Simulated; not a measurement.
# Thickness series of a Hf/Li2O/Hf junction, part 5 of 6

How fast does the current through Hf/Li2O/Hf fall with each added layer? Both electrodes are Hf hcp(0001); the barrier is Li2O fluorite(111) (whole trilayers). In the first transport cell, after relaxation, the nearest pair of electrode and barrier is Hf–Li at 3.46 Å, at a slant, at the lower face and Hf–Li at 3.69 Å, at a slant, at the upper one. All share a net of side 3.2 Å, which strains the lower electrode by +0.0 % and the barrier by -2.3 %, against typed lattice constants near PBE's. The first steps treat the bulk electrodes alone.

PBE DFT, plane waves, PAW files (the session's first sound run).

So far, transmission at the Fermi level (a spin, zone mean): step 4 (T(E) of the junction) 0.00889; step 5 (conductance, atomic planes in the barrier 6, gap between the electrodes 10.22 Å) 0.0398; step 6 (conductance, 31 atoms) 0.0119.

### Step 7. Conductance on a fine mesh, atomic planes in the barrier 12, gap between the electrodes 15.66 Å

Level of this step: PBE DFT, plane waves, PAW files; ballistic transmission by layer matching between semi-infinite leads.

System of this step: Hf/Li2O/Hf. The cell holds 34 atoms: 22 Hf, 8 Li and 4 O. Cell: a = 3.200 Å, b = 3.200 Å, c = 80.130 Å, α = 90.0°, β = 90.0°, γ = 120.0°. Regions: left electrode, 11 atoms (11 Hf); barrier, 12 atoms (8 Li and 4 O); right electrode, 11 atoms (11 Hf). Vacuum lies along c.

Barrier layers are added or taken out in the middle, and the relaxed faces stay.

The input, input.yaml:

```yaml
crystal:
  lattice:
    - [3.2, 0.0, 0.0]
    - [-1.6, 2.7712812921, 0.0]
    - [0.0, 0.0, 80.129679771]
  atoms:
    - { symbol: Hf, position: [0.33333333, 0.66666667, 0.0873583923] }
    - { symbol: Hf, position: [0.0, 0.0, 0.1190481432] }
    - { symbol: Hf, position: [0.33333333, 0.66666667, 0.150737894] }
    - { symbol: Hf, position: [0.0, 0.0, 0.1824276449] }
    - { symbol: Hf, position: [0.33333333, 0.66666667, 0.2141173958] }
    - { symbol: Hf, position: [0.0, 0.0, 0.2458071466] }
    - { symbol: Hf, position: [0.33333333, 0.66666667, 0.2774968975] }
    - { symbol: Hf, position: [0.0, 0.0, 0.3091866484] }
    - { symbol: Hf, position: [0.33333333, 0.66666667, 0.3408763992] }
    - { symbol: Hf, position: [0.0, 0.0, 0.3725661501] }
    - { symbol: Hf, position: [0.33333333, 0.66666667, 0.4022713557] }
    - { symbol: Li, position: [0.66666667, 0.33333333, 0.4387518949] }
    - { symbol: O, position: [0.0, 0.0, 0.4473573679] }
    - { symbol: Li, position: [0.33333333, 0.66666667, 0.4557481364] }
    - { symbol: Li, position: [0.0, 0.0, 0.4729471152] }
    - { symbol: O, position: [0.33333333, 0.66666667, 0.4810939707] }
    - { symbol: Li, position: [0.66666667, 0.33333333, 0.4897326167] }
    - { symbol: Li, position: [0.33333333, 0.66666667, 0.5068805097] }
    - { symbol: O, position: [0.66666667, 0.33333333, 0.5150273652] }
    - { symbol: Li, position: [0.0, 0.0, 0.5236660112] }
    - { symbol: Li, position: [0.66666667, 0.33333333, 0.5408139042] }
    - { symbol: O, position: [0.0, 0.0, 0.5488196179] }
    - { symbol: Li, position: [0.33333333, 0.66666667, 0.5578714864] }
    - { symbol: Hf, position: [0.66666667, 0.33333333, 0.5977142216] }
    - { symbol: Hf, position: [0.33333333, 0.66666667, 0.6274338499] }
    - { symbol: Hf, position: [0.66666667, 0.33333333, 0.6591236008] }
    - { symbol: Hf, position: [0.33333333, 0.66666667, 0.6908133516] }
    - { symbol: Hf, position: [0.66666667, 0.33333333, 0.7225031025] }
    - { symbol: Hf, position: [0.33333333, 0.66666667, 0.7541928534] }
    - { symbol: Hf, position: [0.66666667, 0.33333333, 0.7858826042] }
    - { symbol: Hf, position: [0.33333333, 0.66666667, 0.8175723551] }
    - { symbol: Hf, position: [0.66666667, 0.33333333, 0.849262106] }
    - { symbol: Hf, position: [0.33333333, 0.66666667, 0.8809518568] }
    - { symbol: Hf, position: [0.66666667, 0.33333333, 0.9126416077] }
kpoints:
  mp_grid: { grid: [12, 12, 1] }
scf:
  occupations: { method: fermi_dirac, width: 0.1 }
  max_iter: 150
hamiltonian:
  xc: pbe
output:
  transmission:
    kmesh: [30, 30]
    e_range: [-0.26, 0.27]
    de: 0.0375
    leads: [[4, 6], [28, 30]]
```

Launch:

```
$ dft run input.yaml --threads 4 --pin off --max-ram 10240MiB --backend cpu --events-out ev --progress --plain --runs-dir out
```

Numbers of over 12 decimals in the logs are rounded to 6 here.

What it wrote:

```text
[...]
Crystal: 34 atoms, lattice volume = 710.598 Å³
Basis set: ecut = 420 eV, 14091 PW (Γ)
Bands: 372, of which v1, the nominal top of the filled ones, is band 310 counted from 1 (309 counted from 0)
Symmetry: 6 space group operations
[...]
k-points: 19 of 144 (time reversal used)
[...]
channels       : 6.733333e-1 a spin
[...]
slowest decay  : 0.0552 /Å at (0.2000, 0.0000)
[...]
filled         : 24.5 meV under the level at which it is neutral
    channels       : 6.733333e-1 a spin
[...]
slowest decay  : 0.0554 /Å at (0.2000, 0.0000)
  junction   : crystal 0 to crystal 1, 20.27 to 58.47 Å
    transmission   : 2.337029e-3 a spin
[...]
resistance     : 4.6236e-1 Ω µm² beyond half of each lead's own
[key lines of the parts left out:]
SCF converged after 11 iterations
Free energy (F): -349785.455890 eV
Fermi energy:    13.636737 eV
```

Elapsed: 13 min, on 4 threads of Arm Neoverse V1, shared host; peak memory 6.4 GiB; 48 min of CPU time.

G = 2.2e12 S/m² (1/G = 0.464 Ω µm²), 0.20 times the step before of this kind. The largest error estimate is 68 %, from the leads' potential steps. In the worse lead the potential repeats within 32 meV, which the program flags as too much for a lead, so G carries that doubt.

### Step 8. Conductance on a fine mesh, atomic planes in the barrier 15, gap between the electrodes 18.38 Å

System of this step: Hf/Li2O/Hf. The cell holds 37 atoms: 22 Hf, 10 Li and 5 O. Its edges and angles: a = 3.200 Å, b = 3.200 Å, c = 82.849 Å, α = 90.0°, β = 90.0°, γ = 120.0°. Regions: left electrode, 11 atoms (11 Hf); barrier, 15 atoms (10 Li and 5 O); right electrode, 11 atoms (11 Hf). Vacuum lies along c.

Barrier layers are added or taken out in the middle, and the relaxed faces stay.

The input, input.yaml:

```yaml
crystal:
  lattice:
    - [3.2, 0.0, 0.0]
    - [-1.6, 2.7712812921, 0.0]
    - [0.0, 0.0, 82.848751805]
  atoms:
    - { symbol: Hf, position: [0.33333333, 0.66666667, 0.0844913152] }
    - { symbol: Hf, position: [0.0, 0.0, 0.1151410176] }
    - { symbol: Hf, position: [0.33333333, 0.66666667, 0.14579072] }
    - { symbol: Hf, position: [0.0, 0.0, 0.1764404224] }
    - { symbol: Hf, position: [0.33333333, 0.66666667, 0.2070901249] }
    - { symbol: Hf, position: [0.0, 0.0, 0.2377398273] }
    - { symbol: Hf, position: [0.33333333, 0.66666667, 0.2683895297] }
    - { symbol: Hf, position: [0.0, 0.0, 0.2990392321] }
    - { symbol: Hf, position: [0.33333333, 0.66666667, 0.3296889346] }
    - { symbol: Hf, position: [0.0, 0.0, 0.360338637] }
    - { symbol: Hf, position: [0.33333333, 0.66666667, 0.3890689263] }
    - { symbol: Li, position: [0.66666667, 0.33333333, 0.4243521848] }
    - { symbol: O, position: [0.0, 0.0, 0.4326752287] }
    - { symbol: Li, position: [0.33333333, 0.66666667, 0.4407906145] }
    - { symbol: Li, position: [0.0, 0.0, 0.4574251279] }
    - { symbol: O, position: [0.33333333, 0.66666667, 0.4653046059] }
    - { symbol: Li, position: [0.66666667, 0.33333333, 0.4736597341] }
    - { symbol: Li, position: [0.33333333, 0.66666667, 0.4902448382] }
    - { symbol: O, position: [0.66666667, 0.33333333, 0.4981243162] }
    - { symbol: Li, position: [0.0, 0.0, 0.5064794444] }
    - { symbol: Li, position: [0.66666667, 0.33333333, 0.5230645485] }
    - { symbol: O, position: [0.0, 0.0, 0.5309440266] }
    - { symbol: Li, position: [0.33333333, 0.66666667, 0.5392991547] }
    - { symbol: Li, position: [0.0, 0.0, 0.5558842588] }
    - { symbol: O, position: [0.33333333, 0.66666667, 0.5636272273] }
    - { symbol: Li, position: [0.66666667, 0.33333333, 0.5723820161] }
    - { symbol: Hf, position: [0.0, 0.0, 0.6109171243] }
    - { symbol: Hf, position: [0.66666667, 0.33333333, 0.639661363] }
    - { symbol: Hf, position: [0.0, 0.0, 0.6703110654] }
    - { symbol: Hf, position: [0.66666667, 0.33333333, 0.7009607679] }
    - { symbol: Hf, position: [0.0, 0.0, 0.7316104703] }
    - { symbol: Hf, position: [0.66666667, 0.33333333, 0.7622601727] }
    - { symbol: Hf, position: [0.0, 0.0, 0.7929098751] }
    - { symbol: Hf, position: [0.66666667, 0.33333333, 0.8235595776] }
    - { symbol: Hf, position: [0.0, 0.0, 0.85420928] }
    - { symbol: Hf, position: [0.66666667, 0.33333333, 0.8848589824] }
    - { symbol: Hf, position: [0.0, 0.0, 0.9155086848] }
kpoints:
  mp_grid: { grid: [12, 12, 1] }
scf:
  occupations: { method: fermi_dirac, width: 0.1 }
  max_iter: 150
hamiltonian:
  xc: pbe
output:
  transmission:
    kmesh: [30, 30]
    e_range: [-0.26, 0.27]
    de: 0.0375
    leads: [[4, 6], [31, 33]]
```

What it wrote:

```text
[...]
Crystal: 37 atoms, lattice volume = 734.711 Å³
Basis set: ecut = 420 eV, 14521 PW (Γ)
Bands: 380, of which v1, the nominal top of the filled ones, is band 316 counted from 1 (315 counted from 0)
Symmetry: 6 space group operations
[...]
k-points: 19 of 144 (time reversal used)
[...]
channels       : 6.733333e-1 a spin
[...]
slowest decay  : 0.0552 /Å at (0.2000, 0.0000)
[...]
filled         : 24.5 meV under the level at which it is neutral
    channels       : 6.733333e-1 a spin
[...]
slowest decay  : 0.0554 /Å at (0.2000, 0.0000)
  junction   : crystal 0 to crystal 1, 20.27 to 61.18 Å
    transmission   : 3.864749e-4 a spin
[...]
resistance     : 2.7595e0 Ω µm² beyond half of each lead's own
[key lines of the parts left out:]
SCF converged after 11 iterations
Free energy (F): -350765.303433 eV
Fermi energy:    13.319015 eV
```

It took 14 min on 4 threads; peak memory 6.8 GiB; 54 min of CPU time.

One spin. The transmission, zone mean by energy, zero at the Fermi level:

```csv
energy (eV),"transmission, zone mean"
-0.260,4.6e-4
-0.223,4.3e-4
-0.185,6.3e-4
-0.147,8.5e-4
-0.110,4.9e-4
-0.072,7.1e-4
-0.035,5.2e-4
0.003,3.9e-4
0.040,2.8e-4
0.077,3.1e-4
0.115,1.6e-4
0.152,2.1e-4
0.190,1.2e-4
0.228,9.8e-5
0.265,1.0e-4
```

G = 3.6e11 S/m² (1/G = 2.76 Ω µm²), 0.17 times the step before of this kind. The largest error estimate is 78 %, from the leads' potential steps. In the worse lead the potential repeats within 32 meV, which the program flags as too much for a lead, so G carries that doubt.

### Step 9. The series together

Times are for 4 threads of Arm Neoverse V1, shared host. The series side by side:

```csv
no.,gap between the electrodes (Å),junction conductance (S/m²),resistance-area product beyond the leads (Ω um²),time,memory (GiB)
1,10.22,3.67e13,0.02554,9.5 min,6.0
2,12.94,1.10e13,0.08958,11 min,6.2
3,15.66,2.15e12,0.4624,13 min,6.4
4,18.38,3.62e11,2.760,14 min,6.8
```

The runs together. The transmission, zone mean by energy, zero at the Fermi level:

```csv
energy (eV),10.22,12.94,15.66,18.38
-0.260,0.0502,0.0134,0.00264,4.6e-4
-0.223,0.0426,0.0147,0.00270,4.3e-4
-0.185,0.0482,0.0146,0.00338,6.3e-4
-0.147,0.0433,0.0189,0.00458,8.5e-4
-0.110,0.0483,0.0139,0.00279,4.9e-4
-0.072,0.0416,0.0158,0.00368,7.1e-4
-0.035,0.0435,0.0132,0.00289,5.2e-4
0.003,0.0398,0.0119,0.00234,3.9e-4
0.040,0.0431,0.0116,0.00184,2.8e-4
0.077,0.0387,0.0120,0.00220,3.1e-4
0.115,0.0495,0.00665,0.00106,1.6e-4
0.152,0.0306,0.00719,0.00185,2.1e-4
0.190,0.0316,0.00563,8.4e-4,1.2e-4
0.228,0.0277,0.00486,7.1e-4,9.8e-5
0.265,0.0261,0.00682,8.0e-4,1.0e-4
```

### Step 10. Decay with thickness

This step: Fit of the logarithm of the conductance against the barrier's thickness, from PBE DFT, plane waves, PAW files.

No new run: the logarithm is fitted against the thickness.

Numbers from this step:

```
decay constant of the conductance : 0.57 Å⁻¹
r.m.s. misfit of ln G             : 0.15
```

From the end points alone, β = ln(3.67e+13 / 3.62e+11) / 8.16 Å = 4.62 / 8.16 Å = 0.57 Å⁻¹. One end point carries an error estimate of 78 %; a factor of 1.8 on it would move β by 0.07 Å⁻¹.

### Step 11. The same cell, other settings, 31 atoms

This step: PBE DFT, plane waves, PAW files; ballistic transmission by layer matching between semi-infinite leads; changed: basis.ecutrho_ratio = 8, kpoints.mp_grid.grid = [4, 4, 1], basis.ecutwfc = "700 eV".

System of this step: Hf/Li2O/Hf. The cell holds 31 atoms: 22 Hf, 6 Li and 3 O. Cell: a = 3.200 Å, b = 3.200 Å, c = 77.411 Å, α = 90.0°, β = 90.0°, γ = 120.0°. Regions: left electrode, 11 atoms (11 Hf); barrier, 9 atoms (6 Li and 3 O); right electrode, 11 atoms (11 Hf). Vacuum lies along c.

This run repeats an earlier one, its twin (the spectrum run, 9 atomic planes between the electrodes), with three settings changed (kpoints.mp_grid.grid, basis.ecutrho_ratio, basis.ecutwfc; files written aside). It is meant to test whether the SCF mesh is converged, whether the cutoff of the density is converged and whether the cutoff is converged. Where the input is shown as a difference, that is against the step before, not the twin.

The input, input.yaml:

```yaml
crystal:
  lattice:
    - [3.2, 0.0, 0.0]
    - [-1.6, 2.7712812921, 0.0]
    - [0.0, 0.0, 77.4106077369]
  atoms:
    - { symbol: Hf, position: [0.33333333, 0.66666667, 0.0904268834] }
    - { symbol: Hf, position: [0.0, 0.0, 0.1232297468] }
    - { symbol: Hf, position: [0.33333333, 0.66666667, 0.1560326101] }
    - { symbol: Hf, position: [0.0, 0.0, 0.1888354735] }
    - { symbol: Hf, position: [0.33333333, 0.66666667, 0.2216383369] }
    - { symbol: Hf, position: [0.0, 0.0, 0.2544412003] }
    - { symbol: Hf, position: [0.33333333, 0.66666667, 0.2872440636] }
    - { symbol: Hf, position: [0.0, 0.0, 0.320046927] }
    - { symbol: Hf, position: [0.33333333, 0.66666667, 0.3528497904] }
    - { symbol: Hf, position: [0.0, 0.0, 0.3856526537] }
    - { symbol: Hf, position: [0.33333333, 0.66666667, 0.416401264] }
    - { symbol: Li, position: [0.66666667, 0.33333333, 0.4541631937] }
    - { symbol: O, position: [0.0, 0.0, 0.4630709367] }
    - { symbol: Li, position: [0.33333333, 0.66666667, 0.4717564335] }
    - { symbol: Li, position: [0.0, 0.0, 0.4895595319] }
    - { symbol: O, position: [0.33333333, 0.66666667, 0.4979925483] }
    - { symbol: Li, position: [0.66666667, 0.33333333, 0.5069346295] }
    - { symbol: Li, position: [0.33333333, 0.66666667, 0.5246848476] }
    - { symbol: O, position: [0.66666667, 0.33333333, 0.5329717646] }
    - { symbol: Li, position: [0.0, 0.0, 0.5423415828] }
    - { symbol: Hf, position: [0.33333333, 0.66666667, 0.5835838066] }
    - { symbol: Hf, position: [0.0, 0.0, 0.6143473463] }
    - { symbol: Hf, position: [0.33333333, 0.66666667, 0.6471502096] }
    - { symbol: Hf, position: [0.0, 0.0, 0.679953073] }
    - { symbol: Hf, position: [0.33333333, 0.66666667, 0.7127559364] }
    - { symbol: Hf, position: [0.0, 0.0, 0.7455587997] }
    - { symbol: Hf, position: [0.33333333, 0.66666667, 0.7783616631] }
    - { symbol: Hf, position: [0.0, 0.0, 0.8111645265] }
    - { symbol: Hf, position: [0.33333333, 0.66666667, 0.8439673899] }
    - { symbol: Hf, position: [0.0, 0.0, 0.8767702532] }
    - { symbol: Hf, position: [0.33333333, 0.66666667, 0.9095731166] }
kpoints:
  mp_grid: { grid: [4, 4, 1] }
scf:
  occupations: { method: fermi_dirac, width: 0.1 }
  max_iter: 150
hamiltonian:
  xc: pbe
output:
  transmission:
    kmesh: [12, 12]
    e_range: [-2.5, 2.5]
    de: 0.1
    leads: [[4, 6], [25, 27]]
  dos: { projected: true, e_range: [-6, 5], de: 0.05 }
  write_potential: true
  write_density: true
  volumetric_format: npy
basis:
  ecutrho_ratio: 8
  ecutwfc: "700 eV"
```

What it wrote:

```text
[...]
Crystal: 31 atoms, lattice volume = 686.485 Å³
Basis set: ecut = 700 eV, 28497 PW (Γ)
Bands: 365, of which v1, the nominal top of the filled ones, is band 304 counted from 1 (303 counted from 0)
Symmetry: 6 space group operations
[...]
k-points: 4 of 16 (time reversal used)
[...]
SCF iter   1: F=—  HF=-348806.304640 eV  |F-HF|=—  |Δ(HF+E_count)|=         —  Δρ=1.05e-2  dr2=9.23e1  ethr=1.77e-3  ⟨swp⟩=6.2  Hψ=4532  notcnv=0  defer=32
[...]
SCF iter  11: F=-348805.738852 eV  HF=-348805.738852 eV  |F-HF|=3.26e-8  |Δ(HF+E_count)|=   1.47e-8  Δρ=1.43e-6  dr2=4.32e-8  ethr=1.64e-11  ⟨swp⟩=11.2  Hψ=4882  notcnv=0
SCF 1 converged in 11 iterations: F = -348805.738852 eV  dr2 = 4.32e-8
[...]
transmission: 149 of 1425 steps passed
transmission: 291 of 1425 steps passed
[...]
transmission: 1425 of 1425 steps passed
[...]
SCF converged after 11 iterations
Free energy (F): -348805.738852 eV
[...]
Internal energy: -348804.969468 eV  (E = F + TS)
E sigma→0 (E₀):  -348805.354160 eV
Entropy (-TS):   -0.769384 eV (-24.819 meV/atom)
Fermi energy:    13.915453 eV
[...]
--- Band table (eV) ---
  k-point 0: bands = [... 300 lower, 14.9937, 14.9937, 14.9990, 14.9990, 15.0075, 15.0075, 15.0084, 15.0084, ... 57 higher]
  k-point 1: bands = [... 300 lower, 13.6419, 13.6428, 13.8920, 13.9093, 13.9335, 13.9336, 14.3985, 14.4000, ... 57 higher]
  k-point 2: bands = [... 300 lower, 13.1195, 13.1268, 14.2746, 14.2765, 14.2893, 14.3020, 14.8582, 14.8592, ... 57 higher]
  k-point 3: bands = [... 300 lower, 13.3872, 13.3996, 13.4351, 13.4539, 13.4910, 13.4989, 13.9079, 13.9110, ... 57 higher]
--- Transmission ---
  basis      : 121 plane waves across, 75 finite elements along
  points     : 19, standing for a mesh of 12 x 12
[...]
channels       : 5.277778e-1 a spin
[...]
slowest decay  : 0.0501 /Å at (0.3333, 0.1667)
[...]
channels       : 5.277778e-1 a spin
[...]
slowest decay  : 0.0505 /Å at (0.3333, 0.1667)
  junction   : crystal 0 to crystal 1, 19.12 to 54.60 Å
    transmission   : 1.499202e-2 a spin
[...]
```

It took 6.6 min on 4 threads; peak memory 6.5 GiB.

Residual by cycle:

cycle, log10 residual and a bar from the least value:
```
        1        2.0 ##############################
        2        0.6 ##########################
        3       -0.8 #####################
        4       -2.4 ################
        5       -2.7 ###############
        6       -3.9 ###########
        7       -4.3 ##########
        8       -5.2 #######
        9       -6.0 ####
       10       -6.6 ##
       11       -7.4
```

The run finished with changed settings (basis.ecutrho_ratio = 8, kpoints.mp_grid.grid = [4, 4, 1] and basis.ecutwfc = "700 eV"); it serves as a test.

The transmission at the Fermi level, both spins, is 0.0300 against 0.0178 in the twin: a change of +69 %, at 0.60 times the CPU time.

Side by side:

```csv
quantity,this run,sound run,difference
free energy (eV),-348805.74,-348805.61,-0.130
Fermi energy (eV),13.915,13.977,-0.0616
"transmission at the Fermi level (a spin, zone mean)",0.014992,0.0088945,0.00610
channels of the lower lead,0.52778,0.70833,-0.181
channels of the upper lead,0.52778,0.66667,-0.139
potential step in the lower lead (meV),68.3,87.4,-19.1
potential step in the upper lead (meV),7.8,26.1,-18.3
```

The two runs differ clearly in the potential step in the upper lead: 7.8 meV against 26.1 meV.

(Continued in part 6 of 6.)

[Logs are printed without paths, hosts, clocks, repeated set-up lines and the standing remarks that a program may print on its own settings, such as how far it seeks lower states.]

[Hosts, paths, dates, database ids (printed as entryN), source tags and the programs' standing remarks are cut or masked in the printed files.]
